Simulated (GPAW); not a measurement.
Computed results, one entry a study.

```
TiSi2As4 monolayer: work function by functional and basis
1.0
     3.70817    0.00000    0.00000
    -1.85408    3.21137    0.00000
     0.00000    0.00000   23.89920
As Si Ti
4 2 1
Direct
  0.00000 0.00000 0.29290
  0.33333 0.66667 0.43802
  0.33333 0.66667 0.56198
  0.00000 0.00000 0.70710
  0.33333 0.66667 0.33876
  0.33333 0.66667 0.66124
  0.00000 0.00000 0.50000
# method: GPAW, PAW setups; slab in vacuum (and 2 further levels or steps)
# program: GPAW 26.7.0
# settings of one run: mode pw, cutoff 400 eV, PBE, k mesh (9, 9), fermi-dirac smearing, smearing width 0.05 eV, nbands 200, dipole on, probe 4.8 Å, vac 7 Å
# cost: 10 runs, 45 min in all on 1 thread of Arm Neoverse V1, shared host (the runs of this entry)
# notes: The runs had no spin polarisation, so a magnetic state, which thin layers of d-metal atoms can have, wasn’t tested. The layer’s cell and atoms come from the relaxation; spin-orbit coupling and temperature are left out.
# work function, upper and lower face: 5.054 and 5.062 eV
# dipole along the normal: 4.1e-4 e Å, near the numerical noise
```

[Logs are printed without paths, hosts, clocks, repeated set-up lines and the standing remarks that a program may print on its own settings, such as how far it seeks lower states.]

[Hosts, paths, dates, database ids (printed as entryN), source tags and the programs' standing remarks are cut or masked in the printed files.]
